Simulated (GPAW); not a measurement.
# Work function of TaSi2As4 monolayer at several levels, part 2 of 3

Aim: the work function of both faces of TaSi2As4 monolayer, and its spread over functionals and bases.

GPAW 26.7.0; GPAW, PAW setups; layer in a repeated cell with vacuum, relaxation of atoms and in-plane cell (the session's first sound run).

So far, upper work function (eV): step 3 (plane waves, PBE) 4.90.

## (4) Self-consistent run: xc = "LDA"

Level of this step: GPAW, PAW setups; slab in vacuum (GPAW).

The same geometry under LDA, to see how far the functional moves the levels against the vacuum.

The input, run.py:

```python
import json
import numpy as np
from ase import Atoms
from gpaw import GPAW, PW

slab = Atoms(
    ['As', 'Si', 'As', 'Ta', 'As', 'Si', 'As'],
    positions=[
        [-0.00000, -0.00000, 7.00000],
        [-0.00000, 2.12884, 8.09811],
        [-0.00000, 2.12884, 10.48022],
        [-0.00000, 0.00000, 12.00917],
        [0.00000, 2.12884, 13.53813],
        [0.00000, 2.12884, 15.92024],
        [-0.00000, -0.00000, 17.01835]],
    cell=[[3.68726, -0.0, 0.0], [-1.84363, 3.19326, 0.0], [0.0, 0.0, 24.0183]],
    pbc=[True, True, False],
    magmoms=[0.0, 0.0, 0.0, 1.0, 0.0, 0.0, 0.0])

slab.calc = GPAW(mode=PW(400), xc='LDA', kpts={'size': (9, 9, 1), 'gamma': True},
                 occupations={'name': 'fermi-dirac', 'width': 0.05}, nbands='200%',
                 convergence={'density': 1e-05}, maxiter=200,
                 poissonsolver={'dipolelayer': 'xy'},
                 symmetry={'tolerance': 1e-3}, txt='slab.txt')
result = {}
energy = slab.get_potential_energy()
fermi = slab.calc.get_fermi_level()
v = slab.calc.get_electrostatic_potential().mean((0, 1)) - fermi
n = slab.calc.get_pseudo_density().mean((0, 1))
L = slab.cell[2, 2]
z = np.arange(len(v)) * L / len(v)
low, high = slab.positions[:, 2].min(), slab.positions[:, 2].max()
below, above = np.interp([low - 4.8, high + 4.8], z, v)
slopes = [np.interp(x, z, np.gradient(v, z)) for x in (low - 4.8, high + 4.8)]
eps = np.array([[slab.calc.get_eigenvalues(k, s) for k in range(len(slab.calc.get_ibz_k_points()))]
                for s in range(slab.calc.get_number_of_spins())]) - fermi
top, bottom = eps[eps < 0].max(), eps[eps > 0].min()
dipole = slab.get_dipole_moment()[2]
print(f'energy {energy:.4f} eV, Fermi level {fermi:.4f} eV, dipole {dipole:.5f} e A')
print(f'potential 4.8 A off the faces, from the Fermi level: lower {below:.4f} eV, upper {above:.4f} eV')
print(f'slope of the potential there: lower {slopes[0]:.5f}, upper {slopes[1]:.5f} eV/A')
print(f'nearest levels on the mesh: {top:.4f} and {bottom:.4f} eV')
print('magnetic moment', round(slab.get_magnetic_moment(), 3))
result.update(energy=energy, fermi=fermi, dipole=dipole, below=below, above=above, slopes=slopes, edges=[top, bottom],
              z=z.tolist(), v=v.tolist(), n=n.tolist(), positions=slab.positions.tolist(),
              forces=slab.get_forces(apply_constraint=False).tolist(), moments=slab.get_magnetic_moments().tolist())
json.dump(result, open('result.json', 'w'))
```

On the command line:

```bash
$ OMP_NUM_THREADS=1 OPENBLAS_NUM_THREADS=1 python run.py
```

What it wrote:

```text
energy -44.9497 eV, Fermi level 0.7303 eV, dipole 0.00086 e A
potential 4.8 A off the faces, from the Fermi level: lower 5.1869 eV, upper 5.1711 eV
slope of the potential there: lower -0.00015, upper 0.00015 eV/A
nearest levels on the mesh: -0.0799 and 0.0570 eV
magnetic moment 0.0
```

It took 95 s on 1 thread of Intel Xeon Platinum 8375C at 2.90GHz (Ice Lake), shared host; peak memory 0.31 GiB.

Numbers from this step:

| Item | Value |
| --- | --- |
| levels nearest the Fermi level on the mesh | -0.07987, 0.05699 eV from the Fermi level |
| upper work function | 5.171 eV |
| lower work function | 5.187 eV |

Table of electrostatic potential energy of an electron (without an applied field's), less the Fermi level, planar mean by z:

```
z (Å)  electrostatic potential energy of an electron (without an applied field's), less the Fermi level, planar mean (eV)
  0.0                                                                                                                5.18
  0.5                                                                                                                5.19
  1.0                                                                                                                5.19
  1.5                                                                                                                5.19
  2.0                                                                                                                5.19
  2.5                                                                                                                5.19
  3.0                                                                                                                5.19
  3.5                                                                                                                5.18
  4.0                                                                                                                5.18
  4.5                                                                                                                5.15
  5.0                                                                                                                5.04
  5.5                                                                                                                4.56
  6.0                                                                                                                2.67
  6.5                                                                                                               -4.10
  7.0                                                                                                               -13.6
  7.5                                                                                                               -9.58
  8.0                                                                                                               -10.8
  8.5                                                                                                               -5.24
  9.0                                                                                                                1.28
  9.5                                                                                                                2.01
 10.0                                                                                                               -3.97
 10.5                                                                                                               -12.0
 11.0                                                                                                               -6.03
 11.5                                                                                                               -8.64
 12.0                                                                                                               -16.2
 12.5                                                                                                               -8.99
 13.0                                                                                                               -5.85
 13.5                                                                                                               -12.0
 14.0                                                                                                               -4.36
 14.5                                                                                                                1.92
 15.0                                                                                                                1.40
 15.5                                                                                                               -4.93
 16.0                                                                                                               -10.8
 16.5                                                                                                               -9.50
 17.0                                                                                                               -13.7
 17.5                                                                                                               -4.50
 18.0                                                                                                                2.52
 18.5                                                                                                                4.51
 19.0                                                                                                                5.02
 19.5                                                                                                                5.13
 20.0                                                                                                                5.16
 20.5                                                                                                                5.17
 21.0                                                                                                                5.17
 21.5                                                                                                                5.17
 22.0                                                                                                                5.17
 22.5                                                                                                                5.17
 23.0                                                                                                                5.17
 23.5                                                                                                                5.17
```

The pseudo valence density, planar mean oscillates, so the rows of the table below give means over windows of 1 Å about each position, cut where the curve ends. Its maxima inside the range that stand out by 2 % of the span (Å: e/Å³): 6.6: 0.251, 7.5: 0.387, 10.1: 0.246, 12.0: 1.01, 13.9: 0.246, 16.5: 0.387, 17.4: 0.251. Its minima: 6.9: 0.190, 9.2: 0.122, 10.5: 0.174, 13.5: 0.174, 14.8: 0.122, 17.2: 0.190.

Pseudo valence density, planar mean against z; means over each step:

z (Å), pseudo valence density, planar mean (e/Å³) and a bar:
```
        3       0.00 
        4       0.00 
        5       0.01 
        6       0.12 ####
        7       0.26 ##########
        8       0.27 ##########
        9       0.14 #####
       10       0.20 ########
       11       0.35 ##############
       12       0.78 ##############################
       13       0.36 ##############
       14       0.20 ########
       15       0.14 #####
       16       0.26 ##########
       17       0.26 ##########
       18       0.12 #####
       19       0.01 
       20       0.00 
       21       0.00
```

Force by atom:

```
atom  x (eV/Å)  y (eV/Å)  z (eV/Å)   size
 As1     0.000     0.000     0.366  0.366
 Si2     0.000     0.000    -0.024  0.024
 As3     0.000     0.000     0.325  0.325
 Ta4     0.000     0.000     0.000  0.000
 As5     0.000     0.000    -0.325  0.325
 Si6     0.000     0.000     0.024  0.024
 As7     0.000     0.000    -0.366  0.366
```

The upper face's work function is 5.171 eV, against 4.900 eV in the first plane-wave PBE run at this geometry.

## (5) Self-consistent run: xc = "RPBE"

The same geometry under RPBE, to see how far the functional moves the levels against the vacuum.

run.py, as its differences from that of step 4:

```diff
@@ -19,3 +19,3 @@
 
-slab.calc = GPAW(mode=PW(400), xc='LDA', kpts={'size': (9, 9, 1), 'gamma': True},
+slab.calc = GPAW(mode=PW(400), xc='RPBE', kpts={'size': (9, 9, 1), 'gamma': True},
                  occupations={'name': 'fermi-dirac', 'width': 0.05}, nbands='200%',
```

What it wrote:

```text
energy -37.7939 eV, Fermi level 1.1327 eV, dipole 0.00086 e A
potential 4.8 A off the faces, from the Fermi level: lower 4.8093 eV, upper 4.7936 eV
slope of the potential there: lower -0.00019, upper 0.00019 eV/A
nearest levels on the mesh: -0.0811 and 0.0522 eV
magnetic moment 0.0
```

It took 2 min on 1 thread; peak memory 0.33 GiB.

This step gave:

```yaml
levels_nearest_the_fermi_level_on_the_mesh: -0.08108, 0.05219 eV from the Fermi level
upper_work_function: 4.794 eV
lower_work_function: 4.809 eV
```

The upper face's work function is 4.794 eV, against 4.900 eV in the first plane-wave PBE run at this geometry.

## (6) OptPBE vdW: xc = "optPBE-vdW"

The same geometry under optPBE-vdW, to see how far the functional moves the levels against the vacuum (the van der Waals functionals take revPBE setups).

run.py, as its differences from that of step 5:

```diff
@@ -19,3 +19,3 @@
 
-slab.calc = GPAW(mode=PW(400), xc='RPBE', kpts={'size': (9, 9, 1), 'gamma': True},
+slab.calc = GPAW(mode=PW(400), xc='optPBE-vdW', kpts={'size': (9, 9, 1), 'gamma': True},
                  occupations={'name': 'fermi-dirac', 'width': 0.05}, nbands='200%',
```

What it wrote:

```text
energy -114.0284 eV, Fermi level 0.9335 eV, dipole 0.00086 e A
potential 4.8 A off the faces, from the Fermi level: lower 5.1144 eV, upper 5.0987 eV
slope of the potential there: lower -0.00024, upper 0.00024 eV/A
nearest levels on the mesh: -0.0846 and 0.0593 eV
magnetic moment 0.0
```

The job ended after 2.1 min (1 thread; peak memory 0.52 GiB).

This step gave:

```
dipole along the normal                    : 8.65e-4 e·Å
levels nearest the Fermi level on the mesh : -0.08465, 0.05932 eV from the Fermi level
upper work function                        : 5.099 eV
lower work function                        : 5.114 eV
```

The upper face's work function is 5.099 eV, against 4.900 eV in the first plane-wave PBE run at this geometry.

## (7) Self-consistent run: xc = "vdW-DF2"

The same geometry under vdW-DF2, to see how far the functional moves the levels against the vacuum (the van der Waals functionals take revPBE setups).

run.py, as its differences from that of step 6:

```diff
@@ -19,3 +19,3 @@
 
-slab.calc = GPAW(mode=PW(400), xc='optPBE-vdW', kpts={'size': (9, 9, 1), 'gamma': True},
+slab.calc = GPAW(mode=PW(400), xc='vdW-DF2', kpts={'size': (9, 9, 1), 'gamma': True},
                  occupations={'name': 'fermi-dirac', 'width': 0.05}, nbands='200%',
```

What it wrote:

```text
energy -490.1785 eV, Fermi level 0.9558 eV, dipole 0.00087 e A
potential 4.8 A off the faces, from the Fermi level: lower 5.2127 eV, upper 5.1969 eV
slope of the potential there: lower -0.00104, upper 0.00104 eV/A
nearest levels on the mesh: -0.0770 and 0.0666 eV
magnetic moment 0.0
```

The job ended after 7.1 min (1 thread; peak memory 0.53 GiB).

Numbers from this step:

* dipole along the normal: 8.67e-4 e·Å
* levels nearest the Fermi level on the mesh: -0.07702, 0.06665 eV from the Fermi level
* upper work function: 5.197 eV
* lower work function: 5.213 eV

The upper face's work function is 5.197 eV, against 4.900 eV in the first plane-wave PBE run at this geometry.

## (8) Self-consistent run: xc = "revPBE"

The same geometry under revPBE, to see how far the functional moves the levels against the vacuum.

run.py, as its differences from that of step 7:

```diff
@@ -19,3 +19,3 @@
 
-slab.calc = GPAW(mode=PW(400), xc='vdW-DF2', kpts={'size': (9, 9, 1), 'gamma': True},
+slab.calc = GPAW(mode=PW(400), xc='revPBE', kpts={'size': (9, 9, 1), 'gamma': True},
                  occupations={'name': 'fermi-dirac', 'width': 0.05}, nbands='200%',
```

What it wrote:

```text
energy -38.1470 eV, Fermi level 1.1144 eV, dipole 0.00086 e A
potential 4.8 A off the faces, from the Fermi level: lower 4.8133 eV, upper 4.7976 eV
slope of the potential there: lower -0.00019, upper 0.00019 eV/A
nearest levels on the mesh: -0.0813 and 0.0529 eV
magnetic moment 0.0
```

Elapsed: 2 min, on 1 thread; peak memory 0.33 GiB.

This step gave:

```yaml
dipole_along_the_normal: 8.64e-4 e·Å
levels_nearest_the_fermi_level_on_the_mesh: -0.08131, 0.05287 eV from the Fermi level
upper_work_function: 4.798 eV
lower_work_function: 4.813 eV
```

Electrostatic potential energy of an electron (without an applied field's), less the Fermi level, planar mean against z:

z (Å), electrostatic potential energy of an electron (without an applied field's), less the Fermi level, planar mean (eV) and a bar from the least value:
```
      0.0        4.8 ##############################
      0.5        4.8 ##############################
      1.0        4.8 ##############################
      1.5        4.8 ##############################
      2.0        4.8 ##############################
      2.5        4.8 ##############################
      3.0        4.8 ##############################
      3.5        4.8 ##############################
      4.0        4.8 ##############################
      4.5        4.8 ##############################
      5.0        4.7 ##############################
      5.5        4.2 #############################
      6.0        2.3 ##########################
      6.5       -4.5 #################
      7.0      -14.0 ####
      7.5      -10.0 #########
      8.0      -11.1 ########
      8.5       -5.6 ###############
      9.0        0.9 #########################
      9.5        1.6 ##########################
     10.0       -4.4 #################
     10.5      -12.4 ######
     11.0       -6.5 ##############
     11.5       -9.1 ###########
     12.0      -16.6 
     12.5       -9.4 ##########
     13.0       -6.3 ##############
     13.5      -12.4 ######
     14.0       -4.8 #################
     14.5        1.5 #########################
     15.0        1.0 #########################
     15.5       -5.3 ################
     16.0      -11.2 ########
     16.5       -9.9 #########
     17.0      -14.0 ####
     17.5       -4.9 ################
     18.0        2.2 ##########################
     18.5        4.1 #############################
     19.0        4.6 ##############################
     19.5        4.8 ##############################
     20.0        4.8 ##############################
     20.5        4.8 ##############################
     21.0        4.8 ##############################
     21.5        4.8 ##############################
     22.0        4.8 ##############################
     22.5        4.8 ##############################
     23.0        4.8 ##############################
     23.5        4.8 ##############################
```

The upper face's work function is 4.798 eV, against 4.900 eV in the first plane-wave PBE run at this geometry.

(Part 2 of 3 ends here.)

[Logs are printed without paths, hosts, clocks, repeated set-up lines and the standing remarks that a program may print on its own settings, such as how far it seeks lower states.]

[Hosts, paths, dates, database ids (printed as entryN), source tags and the programs' standing remarks are cut or masked in the printed files.]
